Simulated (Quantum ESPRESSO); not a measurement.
# The valence band of H3CCl as photoemission sees it, part 4 of 8

Wanted: projected DOS of H3CCl, weighted into photoemission and X-ray emission spectra, at several levels of theory.

Quantum ESPRESSO 7.5; DFT, PBEsol, plane waves, ultrasoft GBRV pseudopotentials, scalar-relativistic (the session's first sound run).

So far. Step 2 (The base run: self-consistent run): At this level the gap is 5.43 eV on the k-mesh of the self-consistent run, which can miss the band edges.

## 4. Projected DOS and spectra (continued)

Maxima picked by a test of local sharpness, so broad peaks and shoulders can be missing; peaks within 0.45 eV of a curve's cut are left out. Valence peaks, by row:

```
photon energy (eV)  binding energy (eV)  height (% of the maximum within 13 eV)  main shell  its share (%)
              21.2                9.717                                   17.53        H 1s          50.15
              21.2                3.517                                    76.4        C 2p          48.63
              21.2               0.3167                                     100       Cl 3p          88.15
              40.8                14.47                                      27       Cl 3s          41.25
              40.8                9.717                                   40.04        C 2s          55.81
              40.8                3.817                                     100        C 2p          81.71
              40.8               0.3167                                   34.09       Cl 3p          47.42
              1254                14.47                                   98.76       Cl 3s          92.18
              1254                9.717                                   57.89       Cl 3s          64.19
              1254                3.367                                   45.08       Cl 3p          77.76
              1254               0.3167                                     100       Cl 3p          99.32
              1487                14.47                                   114.4       Cl 3s          92.99
              1487                9.717                                   64.94       Cl 3s          66.86
              1487                3.367                                   46.43       Cl 3p          75.49
              1487               0.3167                                     100       Cl 3p           99.3
              9252                14.47                                   215.7       Cl 3s          97.52
              9252                9.667                                     100       Cl 3s          85.91
              9252                3.317                                   32.03       Cl 3s          63.97
              9252               0.3167                                   32.95       Cl 3p          98.01
```

The intensity has structure finer than the step of the table below, so its rows give means over 0.5 eV, whole bins alone (the curve runs from -14.9 to 1.46 eV). Peaks (eV: height): Cl K-beta -3.44: 40.4, -0.34: 100.0; Cl K-beta, E along x -0.34: 150; Cl K-beta, E along y -3.44: 49.1, -0.34: 80.3; Cl K-beta, E along z -3.44: 54.4, -0.34: 69.9; Cl L2,3 -14.44: 99.7, -9.64: 39.6.

Shapes are the site's partial DOS without matrix elements, which overweights lines from ligand s bands. Intensity against emission energy less the core level's binding energy, zero at the valence-band maximum; means over each step; 7 of 9 lines; values in % of the unpolarised maximum:

```csv
emission energy less the core level's binding energy (eV),Cl K-beta,"Cl K-beta, E along x","Cl K-beta, E along y","Cl K-beta, E along z","Cl L2,3",C K,"C K, E along x"
-14.5,1.16,0.168,1.55,1.76,94.0,4.68,0.119
-14.0,1.01,0.196,1.33,1.50,61.5,3.10,0.103
-13.5,0.659,0.211,0.837,0.931,20.1,1.06,0.0803
-13.0,0.501,0.229,0.609,0.667,7.23,0.432,0.0788
-12.5,0.479,0.250,0.570,0.619,3.90,0.281,0.0854
-12.0,0.534,0.274,0.636,0.693,2.76,0.244,0.0953
-11.5,0.678,0.303,0.824,0.908,2.55,0.268,0.108
-11.0,1.03,0.338,1.30,1.45,3.64,0.410,0.126
-10.5,1.92,0.382,2.52,2.87,10.7,1.15,0.157
-10.0,3.35,0.436,4.49,5.13,30.6,3.16,0.215
-9.5,3.63,0.495,4.87,5.52,34.7,3.58,0.252
-9.0,2.40,0.561,3.13,3.50,14.1,1.57,0.259
-8.5,1.49,0.649,1.82,1.99,3.79,0.594,0.299
-8.0,1.23,0.767,1.41,1.50,1.60,0.444,0.374
-7.5,1.27,0.931,1.40,1.46,0.981,0.476,0.490
-7.0,1.48,1.17,1.61,1.66,0.699,0.595,0.675
-6.5,1.90,1.53,2.06,2.10,0.545,0.832,0.999
-6.0,2.69,2.20,2.93,2.95,0.457,1.34,1.68
-5.5,4.47,3.70,4.89,4.83,0.423,3.04,4.00
-5.0,9.14,7.69,10.0,9.72,0.519,13.3,18.1
-4.5,19.0,15.2,20.8,21.0,1.13,50.3,67.2
-4.0,31.7,20.9,35.9,38.4,3.46,92.2,121
-3.5,39.5,18.2,47.5,52.5,7.87,86.7,97.8
-3.0,30.9,11.8,38.2,42.5,6.17,40.3,32.1
-2.5,16.9,9.63,19.7,21.4,1.59,9.01,6.25
-2.0,13.3,13.6,13.1,13.1,0.390,2.32,2.21
-1.5,22.5,30.1,19.3,18.1,0.228,1.56,1.80
-1.0,54.0,78.2,44.1,39.7,0.209,3.90,5.40
-0.5,92.9,139,74.8,65.5,0.246,10.1,14.8
0.0,81.2,122,65.2,56.6,0.198,9.18,13.6
0.5,37.2,55.4,30.0,26.1,0.122,2.55,3.70
1.0,13.7,20.1,11.2,9.87,0.0969,0.486,0.639
```

Table of broadened DOS, unweighted empty DOS by E, zero at the valence-band maximum; read off at these points:

| E (eV) | broadened DOS, unweighted empty DOS (states/eV/cell) |
| --- | --- |
| 4.50 | 1.0e-5 |
| 5.00 | 0.0181 |
| 5.50 | 0.840 |
| 6.00 | 4.03 |
| 6.16 | 4.57 |
| 6.50 | 2.99 |
| 7.00 | 0.462 |
| 7.50 | 1.46 |
| 8.00 | 3.61 |
| 8.50 | 3.65 |
| 9.00 | 5.64 |
| 9.50 | 4.76 |
| 10.00 | 3.67 |
| 10.50 | 2.93 |
| 11.00 | 3.65 |
| 11.50 | 3.25 |
| 12.00 | 3.88 |
| 12.50 | 3.53 |
| 13.00 | 3.32 |

The spectra weight each projected shell by its atomic cross section (Dirac–Hartree–Slater) and angular factor, for unpolarised light with the analyser at 90° from the beam. Broadening, on top of any smearing of the DOS itself: a Gaussian of 0.45 eV and a Lorentzian of 0.05 eV plus 0.03 times the binding energy (full widths). Curves are cut 10 eV under the photon energy, above any shell that the free atom's threshold puts out of reach, or at the lower edge of the window: 11.2 eV at 21.2 eV, 15 eV at 40.8 eV, 15 eV at 1253.6 eV, 15 eV at 1486.7 eV and 15 eV at 9251.7 eV. Dipole terms alone, which is rough above 3 keV; no background, satellites or final-state effects.

How the area divides among the shells (%):

```csv
shell,21.2 eV,40.8 eV,1253.6 eV,1486.7 eV,9251.7 eV
Cl 3s,0.0,6.7,45.6,49.4,83.4
Cl 3p,52.3,8.8,45.3,41.9,11.6
C 2s,1.7,12.8,8.2,7.9,4.9
C 2p,30.3,57.0,0.7,0.6,0.1
H 1s,15.7,14.7,0.2,0.2,0.1
```

## 5. The base run: bands

The bands are solved at chosen points on the fixed potential.

The input, bands.in:

```
&control
  calculation = 'bands'
  prefix = 'pes'
  outdir = './tmp'
  pseudo_dir = './pp'
  verbosity = 'high'
/
&system
  ibrav = 0
  nat = 10
  ntyp = 3
  ecutwfc = 40.0
  ecutrho = 200.0
  occupations = 'smearing'
  nbnd = 38
  smearing = 'fd'
  degauss = 0.00147
/
&electrons
  conv_thr = 6e-08
  mixing_beta = 0.5
  electron_maxstep = 120
  diago_full_acc = .true.
/
ATOMIC_SPECIES
Cl 35.4500 cl_pbesol_v1.4.uspp.F.UPF
C 12.0110 c_pbesol_v1.2.uspp.F.UPF
H 1.0080 h_pbesol_v1.4.uspp.F.UPF
CELL_PARAMETERS angstrom
 3.250369000 -2.560506000 0.000000000
 3.250369000 2.560506000 0.000000000
 0.000000000 0.000000000 7.651655000
ATOMIC_POSITIONS crystal
Cl 0.864263000 0.135737000 0.253132000
Cl 0.135737000 0.864263000 0.753132000
C 0.625140000 0.374860000 0.424152000
C 0.374860000 0.625140000 0.924152000
H 0.515832000 0.207380000 0.503435000
H 0.792620000 0.484168000 0.503435000
H 0.484168000 0.792620000 0.003435000
H 0.207380000 0.515832000 0.003435000
H 0.430208000 0.569792000 0.363546000
H 0.569792000 0.430208000 0.863546000
K_POINTS crystal
94
 0.00000000 0.00000000 0.00000000 1
 0.05000000 0.05000000 0.00000000 1
 0.10000000 0.10000000 0.00000000 1
 0.15000000 0.15000000 0.00000000 1
 0.20000000 0.20000000 0.00000000 1
 0.25000000 0.25000000 0.00000000 1
 ! [... 86 more points ...]
 0.50000000 0.00000000 -0.45000000 1
 0.50000000 0.00000000 -0.50000000 1
```

On the command line:

```bash
OMP_NUM_THREADS=1 mpirun -n 4 pw.x -nk 4 -in bands.in > bands.out
```

What it wrote:

```text
[banner, memory and clock lines left out]
Program PWSCF v.7.5 starts

          URL

     Atomic positions and unit cell read from directory:
     ./tmp/pes.save/

     Message from routine setup:
     using ibrav=0 with symmetry is DISCOURAGED, use correct ibrav instead

     G-vector sticks info

     bravais-lattice index     =            0
     lattice parameter (alat)  =       7.8192  a.u.
     unit-cell volume          =     859.4892 (a.u.)^3
     number of atoms/cell      =           10
     number of atomic types    =            3
     number of electrons       =        28.00
     number of Kohn-Sham states=           38
     kinetic-energy cutoff     =      40.0000  Ry
     charge density cutoff     =     200.0000  Ry
     Exchange-correlation= SLA  PW   PSX  PSC
                           (   1   4  10   8   0   0   0)

     celldm(1)=   7.819240  celldm(2)=   0.000000  celldm(3)=   0.000000
     celldm(4)=   0.000000  celldm(5)=   0.000000  celldm(6)=   0.000000

     crystal axes: (cart. coord. in units of alat)
               a(1) = (   0.785538  -0.618814   0.000000 )
               a(2) = (   0.785538   0.618814   0.000000 )
               a(3) = (   0.000000   0.000000   1.849225 )

     reciprocal axes: (cart. coord. in units 2 pi/alat)
               b(1) = (  0.636507 -0.807997  0.000000 )
               b(2) = (  0.636507  0.807997 -0.000000 )
               b(3) = ( -0.000000  0.000000  0.540767 )

     PseudoPot. # 1 for Cl read from file:
     ./pp/cl_pbesol_v1.4.uspp.F.UPF
     Pseudo is Ultrasoft + core correction, Zval =  7.0
     Generated by new atomic code, or converted to UPF format
     Using radial grid of  909 points,  6 beta functions with:
                l(1) =   0
                l(2) =   0
                l(3) =   1
                l(4) =   1
                l(5) =   2
                l(6) =   2
     Q(r) pseudized with  8 coefficients,  rinner =    1.300   1.300   1.300
                                                       1.300   1.300

     PseudoPot. # 2 for C  read from file:
     ./pp/c_pbesol_v1.2.uspp.F.UPF
     Pseudo is Ultrasoft + core correction, Zval =  4.0
     Generated by new atomic code, or converted to UPF format
     Using radial grid of  721 points,  4 beta functions with:
                l(1) =   0
                l(2) =   0
                l(3) =   1
                l(4) =   1
     Q(r) pseudized with  8 coefficients,  rinner =    1.100   1.100   1.100

     PseudoPot. # 3 for H  read from file:
     ./pp/h_pbesol_v1.4.uspp.F.UPF
     Pseudo is Ultrasoft, Zval =  1.0
     Generated by new atomic code, or converted to UPF format
     Using radial grid of  615 points,  2 beta functions with:
                l(1) =   0
                l(2) =   0
     Q(r) pseudized with  8 coefficients,  rinner =    0.700

     atomic species   valence    mass     pseudopotential
     Cl                7.00    35.45000     Cl( 1.00)
     C                 4.00    12.01100     C ( 1.00)
     H                 1.00     1.00800     H ( 1.00)

      4 Sym. Ops. (no inversion) found ( 2 have fractional translation)

                                    s                        frac. trans.

      isym =  1     identity

 cryst.   s( 1) = (     1          0          0      )
                  (     0          1          0      )
                  (     0          0          1      )

 cart.    s( 1) = (  1.0000000  0.0000000  0.0000000 )
                  ( -0.0000000  1.0000000  0.0000000 )
                  (  0.0000000  0.0000000  1.0000000 )

      isym =  2     180 deg rotation - cart. axis [0,0,1]

 cryst.   s( 2) = (    -1          0          0      )    f =(  0.0000000 )
                  (     0         -1          0      )       (  0.0000000 )
                  (     0          0          1      )       (  0.5000000 )

 cart.    s( 2) = ( -1.0000000 -0.0000000  0.0000000 )    f =(  0.0000000 )
                  (  0.0000000 -1.0000000  0.0000000 )       (  0.0000000 )
                  (  0.0000000  0.0000000  1.0000000 )       (  0.9246123 )

      isym =  3     inv. 180 deg rotation - cart. axis [0,1,0]

 cryst.   s( 3) = (     0          1          0      )    f =(  0.0000000 )
                  (     1          0          0      )       (  0.0000000 )
                  (     0          0          1      )       (  0.5000000 )

 cart.    s( 3) = (  1.0000000 -0.0000000  0.0000000 )    f =(  0.0000000 )
                  ( -0.0000000 -1.0000000  0.0000000 )       (  0.0000000 )
                  (  0.0000000  0.0000000  1.0000000 )       (  0.9246123 )

      isym =  4     inv. 180 deg rotation - cart. axis [1,0,0]

 cryst.   s( 4) = (     0         -1          0      )
                  (    -1          0          0      )
                  (     0          0          1      )

 cart.    s( 4) = ( -1.0000000  0.0000000  0.0000000 )
                  (  0.0000000  1.0000000  0.0000000 )
                  (  0.0000000  0.0000000  1.0000000 )

   Cartesian axes

     site n.     atom                  positions (alat units)
         1        Cl     tau(   1) = (   0.7855376  -0.4508221   0.4680979  )
         2        Cl     tau(   2) = (   0.7855376   0.4508221   1.3927103  )
         3        C      tau(   3) = (   0.7855376  -0.1548768   0.7843523  )
         4        C      tau(   4) = (   0.7855376   0.1548768   1.7089647  )
         5        H      tau(   5) = (   0.5681102  -0.1908744   0.9309644  )
         6        H      tau(   6) = (   1.0029650  -0.1908744   0.9309644  )
         7        H      tau(   7) = (   1.0029650   0.1908744   0.0063521  )
         8        H      tau(   8) = (   0.5681102   0.1908744   0.0063521  )
         9        H      tau(   9) = (   0.7855376   0.0863765   0.6722782  )
        10        H      tau(  10) = (   0.7855376  -0.0863765   1.5968906  )

   Crystallographic axes

     site n.     atom                  positions (cryst. coord.)
         1        Cl     tau(   1) = (  0.8642630  0.1357370  0.2531320  )
         2        Cl     tau(   2) = (  0.1357370  0.8642630  0.7531320  )
         3        C      tau(   3) = (  0.6251400  0.3748600  0.4241520  )
         4        C      tau(   4) = (  0.3748600  0.6251400  0.9241520  )
         5        H      tau(   5) = (  0.5158320  0.2073800  0.5034350  )
         6        H      tau(   6) = (  0.7926200  0.4841680  0.5034350  )
         7        H      tau(   7) = (  0.4841680  0.7926200  0.0034350  )
         8        H      tau(   8) = (  0.2073800  0.5158320  0.0034350  )
         9        H      tau(   9) = (  0.4302080  0.5697920  0.3635460  )
        10        H      tau(  10) = (  0.5697920  0.4302080  0.8635460  )

[...]
14.7411  14.9965  15.4837  15.9542  16.5924  16.7114

          k = 0.4456-0.0000 0.0000 (  3688 PWs)   bands (ev):

[...]
14.6332  14.8244  15.9530  16.1049  16.2103  16.5107

          k = 0.5092-0.0000 0.0000 (  3686 PWs)   bands (ev):

[...]
14.4951  14.8374  15.8616  16.1117  16.2249  16.4145

          k = 0.5729 0.0000 0.0000 (  3684 PWs)   bands (ev):

[...]
14.6777  14.8504  15.6928  15.7920  16.2458  16.3306

          k = 0.6365 0.0000 0.0000 (  3670 PWs)   bands (ev):

[...]
14.8403  14.9266  15.6514  15.7099  16.1079  16.2943

          k = 0.6365-0.0153 0.0000 (  3678 PWs)   bands (ev):

[...]
14.8296  14.9348  15.6590  15.7071  16.1150  16.2924

          k = 0.6365-0.0307 0.0000 (  3684 PWs)   bands (ev):

[...]
14.8114  14.9464  15.6841  15.6987  16.1352  16.2869

          k = 0.6365-0.0460 0.0000 (  3684 PWs)   bands (ev):

[...]
14.8027  14.9482  15.6850  15.7316  16.1660  16.2781

          k = 0.6365-0.0613 0.0000 (  3688 PWs)   bands (ev):

[...]
14.8100  14.9386  15.6660  15.8047  16.2046  16.2667

          k = 0.6365-0.0766 0.0000 (  3698 PWs)   bands (ev):

[...]
14.8256  14.9276  15.6419  15.9022  16.2490  16.2534

          k = 0.6365-0.0920 0.0000 (  3694 PWs)   bands (ev):

[...]
k = 0.6365-0.1073 0.0000 (  3692 PWs)   bands (ev):

[...]
k = 0.6365-0.1226 0.0000 (  3686 PWs)   bands (ev):

[...]
k = 0.6365-0.1380 0.0000 (  3690 PWs)   bands (ev):

[...]
k = 0.6365-0.1533 0.0000 (  3694 PWs)   bands (ev):

[...]
k = 0.0000-0.6547 0.0000 (  3694 PWs)   bands (ev):

[...]
k =-0.0000-0.5892 0.0000 (  3676 PWs)   bands (ev):

[...]
k =-0.0000-0.5238 0.0000 (  3672 PWs)   bands (ev):

[...]
k =-0.0000-0.4583 0.0000 (  3676 PWs)   bands (ev):

[...]
k = 0.0000-0.3928 0.0000 (  3668 PWs)   bands (ev):

[...]
k = 0.0000-0.3274 0.0000 (  3644 PWs)   bands (ev):

[...]
k =-0.0000-0.2619 0.0000 (  3660 PWs)   bands (ev):

[...]
k = 0.0000-0.1964 0.0000 (  3677 PWs)   bands (ev):

[...]
k =-0.0000-0.1309 0.0000 (  3673 PWs)   bands (ev):

[...]
k =-0.0000-0.0655 0.0000 (  3685 PWs)   bands (ev):

[...]
k = 0.0000 0.0000 0.0000 (  3681 PWs)   bands (ev):

[...]
k = 0.0000 0.0000-0.0270 (  3669 PWs)   bands (ev):

[...]
k = 0.0000 0.0000-0.0541 (  3671 PWs)   bands (ev):

[...]
k = 0.0000 0.0000-0.0811 (  3671 PWs)   bands (ev):

[...]
k = 0.0000 0.0000-0.1082 (  3679 PWs)   bands (ev):

[...]
k = 0.0000 0.0000-0.1352 (  3667 PWs)   bands (ev):

[...]
k = 0.0000 0.0000-0.1622 (  3667 PWs)   bands (ev):

[...]
k = 0.0000 0.0000-0.1893 (  3665 PWs)   bands (ev):

[...]
k = 0.0000 0.0000-0.2163 (  3647 PWs)   bands (ev):

[...]
k = 0.0000 0.0000-0.2433 (  3630 PWs)   bands (ev):

[...]
k = 0.0000 0.0000-0.2704 (  3626 PWs)   bands (ev):

[...]
k =-0.0000-0.0655-0.2704 (  3644 PWs)   bands (ev):

[...]
k =-0.0000-0.1309-0.2704 (  3654 PWs)   bands (ev):

[...]
k = 0.0000-0.1964-0.2704 (  3650 PWs)   bands (ev):

[...]
k =-0.0000-0.2619-0.2704 (  3686 PWs)   bands (ev):

[...]
k = 0.0000-0.3274-0.2704 (  3696 PWs)   bands (ev):

[...]
k = 0.0000-0.3928-0.2704 (  3664 PWs)   bands (ev):

[...]
k =-0.0000-0.4583-0.2704 (  3670 PWs)   bands (ev):

[...]
k =-0.0000-0.5238-0.2704 (  3688 PWs)   bands (ev):

[...]
k =-0.0000-0.5892-0.2704 (  3690 PWs)   bands (ev):

[...]
k = 0.0000-0.6547-0.2704 (  3698 PWs)   bands (ev):

[...]
k = 0.6365-0.1533-0.2704 (  3698 PWs)   bands (ev):

[...]
k = 0.6365-0.1380-0.2704 (  3694 PWs)   bands (ev):

[...]
k = 0.6365-0.1226-0.2704 (  3696 PWs)   bands (ev):

[...]
k = 0.6365-0.1073-0.2704 (  3692 PWs)   bands (ev):

[...]
k = 0.6365-0.0920-0.2704 (  3680 PWs)   bands (ev):

[...]
k = 0.6365-0.0766-0.2704 (  3684 PWs)   bands (ev):

[...]
k = 0.6365-0.0613-0.2704 (  3676 PWs)   bands (ev):

[...]
k = 0.6365-0.0460-0.2704 (  3684 PWs)   bands (ev):

[...]
k = 0.6365-0.0307-0.2704 (  3692 PWs)   bands (ev):

[...]
k = 0.6365-0.0153-0.2704 (  3688 PWs)   bands (ev):

[...]
k = 0.6365 0.0000-0.2704 (  3692 PWs)   bands (ev):

[...]
k = 0.6365 0.0000-0.2433 (  3686 PWs)   bands (ev):

[...]
k = 0.6365 0.0000-0.2163 (  3692 PWs)   bands (ev):

[...]
k = 0.6365 0.0000-0.1893 (  3682 PWs)   bands (ev):

[...]
k = 0.6365 0.0000-0.1622 (  3684 PWs)   bands (ev):

[...]
k = 0.6365 0.0000-0.1352 (  3696 PWs)   bands (ev):

[...]
k = 0.6365 0.0000-0.1082 (  3704 PWs)   bands (ev):

[...]
k = 0.6365 0.0000-0.0811 (  3706 PWs)   bands (ev):

[...]
k = 0.6365 0.0000-0.0541 (  3702 PWs)   bands (ev):

[...]
k = 0.6365 0.0000-0.0270 (  3686 PWs)   bands (ev):

[...]
14.8410  14.9375  15.6543  15.7042  16.1132  16.2676

          k = 0.6365 0.0000 0.0000 (  3670 PWs)   bands (ev):

[...]
14.8403  14.9266  15.6514  15.7099  16.1079  16.2943

          k = 0.0000 0.0000 0.0000 (  3681 PWs)   bands (ev):

[...]
14.5687  15.5243  15.8402  16.2346  16.2801  16.5688

          k = 0.0318-0.0404 0.0000 (  3685 PWs)   bands (ev):

[...]
14.5743  15.4044  15.7482  16.0736  16.2410  16.6196

          k = 0.0637-0.0808 0.0000 (  3669 PWs)   bands (ev):

[...]
14.6956  15.0621  15.5253  15.9125  16.2716  16.5861

          k = 0.0955-0.1212 0.0000 (  3678 PWs)   bands (ev):

[...]
14.7047  14.9529  15.3678  15.8783  16.3381  16.5750

          k = 0.1273-0.1616 0.0000 (  3669 PWs)   bands (ev):

[...]
-4.6379  -4.4738  -1.7100  -1.6408  -1.4829  -1.3565   4.4320   5.4819
     5.9062   6.6958   7.6231   8.0535   9.0080   9.1038   9.2534   9.6839
    10.5247  10.9911  11.5305  11.8374  12.1880  12.5206  13.6472  14.1747
    14.7069  14.9738  15.4090  15.9898  16.4089  16.6979

          k = 0.1591-0.2020 0.0000 (  3670 PWs)   bands (ev):

   -15.8283 -15.6965 -11.0740 -10.8054  -5.5966  -5.1639  -4.8788  -4.8113
    -4.5922  -4.4766  -1.6531  -1.6440  -1.4429  -1.3909   4.4288   5.4307
     6.1244   6.6883   7.5774   7.9256   8.8208   9.0331   9.3791   9.9463
    10.6596  10.8360  11.5177  11.8344  12.3674  12.8113  13.6003  13.9864
    14.6273  14.8552  15.5708  16.2345  16.4812  16.9478

          k = 0.1910-0.2424 0.0000 (  3681 PWs)   bands (ev):

   -15.8019 -15.6909 -11.0614 -10.8367  -5.6597  -5.2766  -4.9078  -4.8092
[... further rows ...]
```

The job ended after 52 s (4 MPI ranks of Arm Neoverse V1, shared host).

Numbers from this step:

* gap on the path: 5.429 eV
* least direct gap on the path: 5.483 eV
* valence top on path: 0 eV

The electronic bands at the labelled points (eV, zero at the valence-band maximum; v1 is the highest filled band, c1 the lowest empty one):

```
     point     v4     v3     v2     v1    c1    c2
         Γ  -0.63  -0.38  -0.35  -0.05  6.05  6.28
   halfway  -0.72  -0.43  -0.36  -0.23  6.32  6.52
         Y  -0.96  -0.93  -0.34   0.00  6.29  6.42
   halfway  -0.92  -0.91  -0.31   0.00  6.28  6.35
        F0  -0.88  -0.79  -0.22  -0.01  6.20  6.27
jump to Δ0  -0.88  -0.79  -0.22  -0.01  6.20  6.27
   halfway  -0.55  -0.26  -0.07  -0.05  5.50  6.56
         Γ  -0.63  -0.38  -0.35  -0.05  6.05  6.28
   halfway  -0.59  -0.40  -0.33  -0.10  5.84  5.91
         Z  -0.50  -0.50  -0.21  -0.21  5.68  5.68
   halfway  -0.30  -0.30  -0.17  -0.17  6.15  6.15
        B0  -0.52  -0.52  -0.43  -0.43  6.09  6.09
jump to G0  -0.52  -0.52  -0.43  -0.43  6.09  6.09
   halfway  -0.62  -0.62  -0.44  -0.44  5.99  5.99
         T  -0.66  -0.66  -0.45  -0.45  5.95  5.95
   halfway  -0.87  -0.78  -0.43  -0.13  6.08  6.18
         Y  -0.96  -0.93  -0.34   0.00  6.29  6.42
 jump to Γ  -0.63  -0.38  -0.35  -0.05  6.05  6.28
   halfway  -0.42  -0.41  -0.21  -0.15  5.67  6.67
         S  -0.44  -0.33  -0.20  -0.07  6.03  6.26
   halfway  -0.46  -0.39  -0.14  -0.04  6.16  6.35
         R  -0.46  -0.46  -0.05  -0.05  6.38  6.38
```

At this level the gap is 5.43 eV on the path.

The path shows an indirect gap of 5.43 eV (valence top at Y, conduction bottom between Δ0 and Γ). The least direct gap is 5.48 eV.

(Continued in part 5 of 8.)

[Logs are printed without paths, hosts, clocks, repeated set-up lines and the standing remarks that a program may print on its own settings, such as how far it seeks lower states.]

[Hosts, paths, dates, database ids (printed as entryN), source tags and the programs' standing remarks are cut or masked in the printed files.]

[Maps of the electrostatic potential energy from the unnamed code leave out the sawtooth potential of an applied field or a dipole correction, so their vacuum need not be flat; work functions include it.]

[Peak lists hold at most the 14 tallest peaks of each spectrum; further lines can be left out.]
